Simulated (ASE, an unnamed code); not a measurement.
## Structural relaxation of graphene/graphane periodic stack (74 atoms)

Wanted: the relaxed structure of graphene/graphane periodic stack (74 atoms) and its electronic structure.

Main program and level: unnamed code; Kohn-Sham DFT, PBE+D4, PAW (set soft_2), plane waves.

Most raw output is cut from this account.

### Step 1. The structure

The cell holds 74 atoms: 50 C and 24 H. Cell: a = 8.834 Å, b = 8.834 Å, c = 8.340 Å, α = 90.0°, β = 90.0°, γ = 120.0°. It derives from C and CH. 13 cells of graphene (a = 2.46 Å, strained -0.40 %) and 12 cells of graphane (a = 2.54 Å, +0.40 %) on one hexagonal cell, twist 16.10 deg; facing planes 2.82, 2.84 Å apart; periodic along z; displaced by a Gaussian of 0.01 Å. Regions: layer 1, 26 atoms (26 C); layer 2, 48 atoms (24 C and 24 H).

### Step 2. Single point at the start

A single point comes first, to see the forces before anything moves.

input.yaml reads:

```yaml
crystal:
  lattice:
    - [8.8342, 0.0, 0.0]
    - [-4.4171, 7.65064, 0.0]
    - [0.0, 0.0, 8.34]
  atoms:
    - { symbol: C, position: [0.25515, 0.89513, 0.99996] }
    - { symbol: C, position: [0.20566, 0.71752, 0.99917] }
    - { symbol: C, position: [0.3337, 0.66723, 0.00064] }
    - { symbol: C, position: [0.28386, 0.48637, 0.001] }
    - { symbol: C, position: [0.56316, 0.9758, 0.99802] }
    - { symbol: C, position: [0.51312, 0.79449, 0.99837] }
    - { symbol: C, position: [0.17848, 0.12792, 0.00137] }
    - { symbol: C, position: [0.12961, 0.94937, 0.00081] }
[... 62 atom lines left out ...]
    - { symbol: C, position: [0.93393, 0.58817, 0.52751] }
    - { symbol: C, position: [0.93449, 0.42059, 0.47178] }
    - { symbol: H, position: [0.93558, 0.58758, 0.66032] }
    - { symbol: H, position: [0.93456, 0.42009, 0.33854] }
kpoints:
  mp_grid: { grid: [2, 2, 2] }
hamiltonian:
  xc: pbe
  dispersion: d4
scf:
  occupations: { method: fermi_dirac, width: 0.025 }
output:
  forces: true
  stress: true
  populations: true
  dos:
    method: { smearing: { sigma: 0.15 } }
    de: 0.1
    projected:
      site_lists:
        C: [C]
        H: [H]
        layer_1: [0, 1, 2, 3, 4, 5, 6, 7, 8, 9, 10, 11, 12, 13, 14, 15, 16, 17, 18, 19, 20, 21, 22, 23, 24, 25]
        layer_2: [26, 27, 28, 29, 30, 31, 32, 33, 34, 35, 36, 37, 38, 39, 40, 41, 42, 43, 44, 45, 46, 47, 48, 49, 50, 51, 52, 53, 54, 55, 56, 57, 58, 59, 60, 61, 62, 63, 64, 65, 66, 67, 68, 69, 70, 71, 72, 73]
  eigenvalues: true
```

On the command line:

```
$ dft run input.yaml --threads 4 --pin off --max-ram 8192MiB --backend cpu --events-out ev --progress --plain --runs-dir out
```

The job ended after 21 s (4 threads of Intel Xeon 6975P-C (Granite Rapids), shared host; peak memory 2.5 GiB).

Read from the output:

```yaml
free_energy: -12940.4271 eV
free_energy_per_atom: -174.8706 eV/atom
scf_cycles: 8
pressure: -0.3679 GPa
r_m_s_force_component: 0.4407 eV/Å
longest_force: 1.913 eV/Å
fermi_energy: 5.47 eV
spilling_of_the_projection: 0.007945
```

The r.m.s. force component of 0.44 eV/Å and the pressure of -0.37 GPa set the starting point.

Neighbours are counted within 1.98 Å (C-C), 1.39 Å (C-H).

Length of the force by element and coordination:

```csv
element,coordination,atoms,mean length of the force (eV/Å),spread,least,most
C,all,50,0.832,0.345,0.320,1.91
C,3,26,0.776,0.306,0.320,1.62
C,4,24,0.891,0.374,0.333,1.91
H,all,24,0.285,0.163,0.0954,0.664
```

### Step 3. Relaxation

With the cell held, the atoms are moved downhill towards a nearby minimum.

input.yaml, the sections that differ from step 2:

```yaml
output:
  forces: true
relax:
  f_tol: 0.03
  max_steps: 144
# crystal, kpoints, hamiltonian, scf: as in step 2
```

It took 33 s on 4 threads; peak memory 2.6 GiB.

Relaxation path:

```csv
step,energy less that of the first step (eV),largest force component (eV/Å)
1,0.0000,1.6009
2,-0.2767,0.6924
3,-0.3336,0.0161
4,-0.3336,0.0168
```

The atoms that moved most (Å):

```csv
atom,dx,dy,dz,length
C64,0.005,0.006,0.033,0.034
H42,0.010,0.024,0.014,0.029
C4,-0.019,0.006,-0.021,0.029
H57,-0.005,-0.020,-0.019,0.028
H66,-0.014,0.008,0.019,0.025
C12,0.016,-0.001,-0.019,0.025
C28,0.005,-0.008,0.022,0.024
C13,0.004,0.019,-0.013,0.023
```

The relaxation changed the energy by -4.51 meV/atom, and atoms moved by 0.017 Å r.m.s., 0.034 Å at most.

### Step 4. Structure statistics after relaxation

Bonds before and after, by the cutoffs listed below:

```csv
pair,bonds before,bonds after,mean before (Å),mean after (Å),spread before (Å),spread after (Å)
C-C,75,75,1.477,1.476,0.066,0.063
C-H,24,24,1.106,1.109,0.012,0.000
```

Density 1.84 g/cm³, 7.617 Å³ an atom.

g(r), total and by pair (bins of 0.1 Å):

```csv
r (Å),total,C-C,C-H,H-H
1.05,0.00,0.00,0.00,0.00
1.15,3.11,0.00,7.09,0.00
1.25,0.00,0.00,0.00,0.00
1.35,0.00,0.00,0.00,0.00
1.45,3.15,6.89,0.00,0.00
1.55,2.54,5.55,0.00,0.00
1.65,0.00,0.00,0.00,0.00
1.75,0.00,0.00,0.00,0.00
1.85,0.00,0.00,0.00,0.00
1.95,0.00,0.00,0.00,0.00
2.05,0.00,0.00,0.00,0.00
2.15,2.61,0.00,5.95,0.00
2.25,0.00,0.00,0.00,0.00
2.35,0.00,0.00,0.00,0.00
2.45,2.10,4.59,0.00,0.00
2.55,3.61,3.93,0.00,17.20
2.65,0.00,0.00,0.00,0.00
2.75,3.06,0.00,6.99,0.00
2.85,1.04,1.75,0.55,0.00
2.95,1.00,1.46,0.77,0.00
3.05,0.92,0.00,0.68,5.93
3.15,0.25,0.00,0.57,0.00
3.25,0.39,0.00,0.88,0.00
3.35,1.27,0.00,2.90,0.00
3.45,0.26,0.00,0.60,0.00
3.55,0.30,0.00,0.68,0.00
3.65,0.28,0.00,0.64,0.00
3.75,1.14,2.02,0.51,0.00
3.85,0.21,0.00,0.48,0.00
3.95,1.57,2.02,0.62,3.55
4.05,0.46,0.48,0.55,0.00
4.15,1.76,0.46,3.55,0.00
4.25,1.22,2.16,0.52,0.00
4.35,0.41,0.42,0.51,0.00
4.45,1.88,2.19,0.64,5.73
4.55,1.76,1.04,2.93,0.00
4.65,0.62,0.85,0.54,0.00
4.75,1.09,0.86,0.38,5.02
4.85,0.59,0.91,0.40,0.00
4.95,1.15,2.03,0.50,0.00
5.05,0.74,0.76,0.50,1.63
5.15,1.72,2.83,0.34,2.67
5.25,1.46,0.91,2.38,0.00
5.35,0.91,1.60,0.42,0.00
```

Bonds by pair of elements; cutoffs follow the first minimum of g(r), held within bounds set by covalent radii, and pairs that aren't listed don't count as bonded:

```csv
pair A-B,cutoff (Å),bonds,mean length (Å),spread (Å),shortest (Å),B about A,A about B
C-C,1.93,75,1.48,0.063,1.41,3,3
C-H,1.39,24,1.11,0,1.11,0.48,1
```

How many atoms have how many bonded neighbours:

```csv
element,mean,1,3,4
C,3.48,0,26,24
H,1,24,0,0
```

Bond angles (no mean is given where the spread exceeds 20°):

```csv
angle,count,mean (°),spread (°)
C-C-C,150,116,4.2
C-C-H,72,107,0
```

Bond length by coordination (bonds to H left out):

```csv
element,coordination,atoms,mean bond length (Å)
C,3,26,1.42
C,4,24,1.54
```

Rings of the network by King's shortest-path rule, up to 12 atoms, one path for each pair of neighbours; H, halogens, alkali and alkaline-earth atoms are left out, and the last column divides by all other atoms, bonded or not:

```csv
ring size (atoms),rings,per network atom
6,25,0.5
```

By these cutoffs 52 % of C atoms have 3 and all H atoms have 1 bonded neighbour. The C-C-C angle averages 116° with a spread of 4°. All rings counted have 6 atoms.

### Step 5. Single point at the relaxed geometry

The electronic structure is read at the final geometry, in a run of its own.

input.yaml reads:

```yaml
crystal:
  lattice:
    - [8.8342, 0.0, 0.0]
    - [-4.4171, 7.65064, 0.0]
    - [0.0, 0.0, 8.34]
  atoms:
    - { symbol: C, position: [0.25635, 0.89732, 0.99947] }
    - { symbol: C, position: [0.20509, 0.71783, 0.99921] }
    - { symbol: C, position: [0.33333, 0.66658, 0.9987] }
    - { symbol: C, position: [0.28204, 0.48709, 0.99848] }
    [... 64 atom lines left out ...]
    - { symbol: H, position: [0.93405, 0.08722, 0.65957] }
    - { symbol: H, position: [0.9338, 0.92055, 0.33887] }
    - { symbol: C, position: [0.93404, 0.5873, 0.52651] }
    - { symbol: C, position: [0.93399, 0.42059, 0.47182] }
    - { symbol: H, position: [0.93417, 0.58741, 0.65941] }
    - { symbol: H, position: [0.93396, 0.42051, 0.33891] }
kpoints:
  mp_grid: { grid: [2, 2, 2] }
hamiltonian:
  xc: pbe
  dispersion: d4
scf:
  occupations: { method: fermi_dirac, width: 0.025 }
output:
  forces: true
  stress: true
  populations: true
  dos:
    method: { smearing: { sigma: 0.1 } }
    de: 0.1
    projected:
      site_lists:
        C: [C]
        H: [H]
        layer_1: [0, 1, 2, 3, 4, 5, 6, 7, 8, 9, 10, 11, 12, 13, 14, 15, 16, 17, 18, 19, 20, 21, 22, 23, 24, 25]
        layer_2: [26, 27, 28, 29, 30, 31, 32, 33, 34, 35, 36, 37, 38, 39, 40, 41, 42, 43, 44, 45, 46, 47, 48, 49, 50, 51, 52, 53, 54, 55, 56, 57, 58, 59, 60, 61, 62, 63, 64, 65, 66, 67, 68, 69, 70, 71, 72, 73]
  eigenvalues: true
  write_density: true
  write_potential: true
  volumetric_format: npy
  elf: true
```

Run time: 19 s. Hardware: 4 threads; peak memory 2.6 GiB; 63 s of CPU time.

Read from the output:

- free energy: -12940.7606 eV
- free energy per atom: -174.8751 eV/atom
- SCF cycles: 8
- pressure: -0.2934 GPa
- r.m.s. force component: 0.006 eV/Å
- longest force: 0.01679 eV/Å
- Fermi energy: 5.402 eV
- spilling of the projection: 0.007943

Löwdin charges by element and coordination (they lack the spilled electrons, 0.024 e an atom on average):

```csv
element,coordination,atoms,mean charge (e),spread,least,most
C,all,50,-0.0308,0.0701,-0.104,0.0368
C,3,26,0.0365,1.0e-4,0.0363,0.0368
C,4,24,-0.104,2.0e-4,-0.104,-0.103
H,all,24,0.138,1.0e-4,0.138,0.139
```

By region:

```csv
region,atoms,mean length of the force (eV/Å)
layer 1,26,0.005
layer 2,48,0.012
```

States in the cell by windows of 1 eV, zero at the Fermi level; the larger projections on atomic orbitals stand beside the total:

```csv
from (eV),to (eV),total,C p,layer 2,layer 1,H s,C s
-14,-13,5.6,2.8,2.9,2.7,0.3,2.5
-13,-12,6.8,3.6,2.0,4.7,0.2,2.8
-12,-11,10.8,6.4,6.4,4.3,0.6,3.7
-11,-10,8.4,6.3,3.2,5.0,0.9,1.1
-10,-9,17.4,9.1,14.5,2.7,3.2,4.9
-9,-8,10.6,9.2,1.1,9.4,0.1,1.1
-8,-7,15.7,13.7,6.2,9.3,1.1,0.7
-7,-6,23.6,21.2,11.0,12.4,1.7,0.6
-6,-5,15.3,13.7,8.8,6.4,0.4,1.1
-5,-4,25.8,22.8,16.5,9.2,2.7,0.2
-4,-3,21.4,14.0,17.4,4.0,7.1,0.2
-3,-2,12.0,11.2,7.2,4.8,0.5,0.3
-2,-1,5.6,5.6,3.0,2.6,0.0,0.0
-1,0,0.9,0.9,0.9,0.0,0.0,0.0
0,1,2.5,2.5,0.0,2.5,0.0,0.0
1,2,5.0,4.8,0.0,4.8,0.0,0.0
2,3,3.2,2.9,0.1,2.8,0.1,0.0
3,4,6.8,5.1,1.0,4.9,0.8,0.1
4,5,4.1,1.4,1.9,0.8,1.0,0.3
```

Between -21 and -14 eV lie 44 more states.

The levels nearest the highest filled one (over half full), pooled over k-points and spins:

```csv
level less the highest filled one (eV),occupation
-0.948,2
-0.948,2
-0.0012,2
-9.0e-4,2
-3.0e-4,2
0,2
1.82,0
1.82,0
1.82,0
1.82,0
1.82,0
1.82,0
```

Planar average of the electrostatic potential energy along the normal, with the Fermi level as zero, after a running mean with a triangular window 4 Å wide at its base:

```csv
height (Å),potential energy (eV)
0.0,-9.65
0.3,-9.05
0.4,-8.41
0.7,-6.75
1.0,-4.92
1.1,-4.01
1.4,-2.23
1.7,-0.73
1.8,-0.18
2.1,0.27
2.4,-0.25
2.6,-1.51
2.8,-2.27
3.1,-3.85
3.3,-5.40
3.5,-6.16
3.8,-7.47
4.0,-8.24
4.2,-8.34
4.4,-7.91
4.7,-6.80
4.9,-6.09
5.1,-4.56
5.4,-2.99
5.6,-2.21
5.8,-0.76
6.1,0.13
6.4,0.11
6.5,-0.26
6.8,-1.54
7.1,-3.23
7.2,-4.14
7.5,-5.97
7.8,-7.74
7.9,-8.51
8.2,-9.52
```

Electrostatic potential energy in the ca plane at fractional y = 0.102, with atoms of C and H within 0.2 Å of it. With pseudopotentials it is smooth inside the atoms' cores, unlike the true potential.

Ten even steps from '_' (-50 eV) to '@' (9 eV), each cell a mean:
```
**##@@@@@@@@@@@@@@@@##..__--**==%%@@@@@@@@%%**
::**%%@@@@@@@@@@@@@@##..__::++--##@@@@@@@@%%==
..++%%@@@@@@@@@@@@@@%%++--**%%%%@@@@@@@@@@##--
==##@@@@@@@@@@@@@@%%**++##%%@@@@@@@@@@@@@@%%++
--**%%@@@@@@@@**++++..__++%%@@@@@@@@@@@@@@%%==
__--%%@@@@@@@@====++____==%%@@@@@@@@@@@@@@**__
__--%%@@@@@@@@%%%%##==--##@@@@@@@@@@@@@@@@**__
++##@@@@@@@@@@@@@@@@%%%%@@@@@@@@@@@@@@@@@@%%**
%%@@@@@@@@@@@@@@@@@@@@@@@@@@@@@@@@@@@@@@@@@@%%
%%@@@@@@@@@@@@@@@@@@@@@@@@@@@@@@@@@@@@@@@@@@@@
%%@@@@@@@@@@@@@@@@@@@@@@@@@@@@@@@@@@@@@@@@@@%%
**%%@@@@@@@@@@@@@@@@%%**++##@@@@@@@@@@@@@@%%##
==##@@@@@@@@@@@@@@@@##::__--**++%%@@@@@@@@%%**
**##@@@@@@@@@@@@@@@@##..__::++--##@@@@@@@@%%##
%%%%@@@@@@@@@@@@@@@@%%++--**%%%%@@@@@@@@@@@@%%
@@@@@@@@@@@@@@@@@@%%**++##%%@@@@@@@@@@@@@@@@@@
@@@@@@@@@@@@@@**++++____==%%@@@@@@@@@@@@@@@@@@
%%%%@@@@@@@@@@====++____==%%@@@@@@@@@@@@@@@@%%
--**@@@@@@@@@@%%%%##====##@@@@@@@@@@@@@@@@%%==
__--%%@@@@@@@@@@@@@@%%%%@@@@@@@@@@@@@@@@@@**__
__==%%@@@@@@@@@@@@@@@@@@@@@@@@@@@@@@@@@@@@##::
**##@@@@@@@@@@@@@@@@@@@@@@@@@@@@@@@@@@@@@@%%**
**%%@@@@@@@@@@@@@@@@@@@@@@@@@@@@@@@@@@@@@@%%##
++##@@@@@@@@@@@@@@@@@@##++##@@@@@@@@@@@@@@%%**
```
Columns run along c (8.3 Å; values clipped at the 3rd and 97th percentile), rows up along a (8.8 Å). Atoms in or near the plane, at fractional coordinates: C at (0.00, 0.18), C at (0.00, 0.74), C at (0.47, 0.27), H at (0.34, 0.27), C at (0.53, 0.43), H at (0.66, 0.43), C at (0.47, 0.77), H at (0.34, 0.77), C at (0.53, 0.93), H at (0.66, 0.93).

ELF in the ca plane at fractional y = 0.102, with atoms of C and H within 0.2 Å of it. It is the smooth field of the valence electrons, not physical close to the nuclei.

Ten even steps from '0' (0.05 × 1e-1) to '9' (9.95 × 1e-1), each cell a mean:
```
98630000025426999501578
77630000025416999501577
56530012236866798301465
87630058767885333001478
77630199984364100002577
25630199983253100002563
25630079975563000002563
66520024433431000001356
43210000000100000000134
21100000000000000000012
33200000002332222000123
66420000014655788201356
88630000025526999501578
87630000025416999601478
54210012236866899400134
10000068767885333000001
10000299984364100000001
33210299983253100000133
55520079875563000001455
25630024433431000002564
46630000000100000002565
77520000000000000001467
66420000001332221001356
66520000014655788201356
```
Columns run along c (8.3 Å), rows up along a (8.8 Å). Atoms in or near the plane, at fractional coordinates: C at (0.00, 0.18), C at (0.00, 0.74), C at (0.47, 0.27), H at (0.34, 0.27), C at (0.53, 0.43), H at (0.66, 0.43), C at (0.47, 0.77), H at (0.34, 0.77), C at (0.53, 0.93), H at (0.66, 0.93).

Mean Löwdin charges: C -0.03, H +0.14 e (they miss 0.79 % of the electrons, so they add up to more than the cell's charge). Charges this small depend on the projection, at times even in sign.

A closer look about C14, picked at random: 13 atoms, nearest first, numbered in the order of the input, with positions taken from that point.

```csv
atom,x,y,z,distance (Å),bonds,Löwdin charge (e)
C14,0.00,0.00,0.00,0.00,3,0.04
C13,-0.34,1.37,0.00,1.41,3,0.04
C11,-1.02,-0.98,0.00,1.41,3,0.04
C19,1.36,-0.39,0.00,1.41,3,0.04
C8,2.38,0.59,0.01,2.45,3,0.04
C20,1.70,-1.77,0.00,2.45,3,0.04
C12,-0.68,-2.35,0.00,2.45,3,0.04
C26,0.68,2.35,0.00,2.45,3,0.04
C22,-1.70,1.77,0.00,2.45,3,0.04
C6,-2.38,-0.59,0.00,2.45,3,0.04
C7,2.04,1.96,0.00,2.83,3,0.04
C5,-2.72,0.78,0.00,2.83,3,0.04
C17,0.68,-2.75,0.00,2.83,3,0.04
```

The column of bonds counts only the pairs C-C within 1.93 Å, C-H within 1.39 Å; other neighbours, such as metal atoms beside each other in a compound, aren't counted, and periodic images can show an atom twice.

### Step 6. Summary of results

```
energy change in the relaxation : -4.508 meV/atom
r.m.s. displacement             : 0.017 Å
largest displacement            : 0.034 Å
free energy per atom            : -174.8751 eV/atom
density                         : 1.84 g/cm³
pressure                        : -0.2934 GPa
r.m.s. force component          : 0.006 eV/Å
wall time of the 3 DFT runs     : 72 s
```

What this shows: Relaxation lowers the energy by 4.51 meV/atom and moves atoms by 0.017 Å r.m.s.; the r.m.s. force component goes from 0.44 to 0.006 eV/Å, the pressure goes from -0.37 to -0.29 GPa. By the final cutoffs no bond was broken or made. The r.m.s. move is of the size of the random displacements put into the start (0.017 Å r.m.s. in three dimensions). From the first step to the last the energy fell by 0.334 eV, and the largest move was 0.034 Å (C64). The C-H bonds go from 1.106 Å (spread 0.012) to 1.109 Å (spread 0.000). By these cutoffs 52 % of C atoms have 3 and all H atoms have 1 bonded neighbour. No gap is quoted: the bands of a honeycomb sheet meet or nearly meet at one point of the zone, so the spacing of levels depends on whether the mesh holds it and on how the neighbours disturb the sheet.

[Logs are printed without paths, hosts, clocks, repeated set-up lines and the standing remarks that a program may print on its own settings, such as how far it seeks lower states.]

[Hosts, paths, dates, database ids (printed as entryN), source tags and the programs' standing remarks are cut or masked in the printed files.]
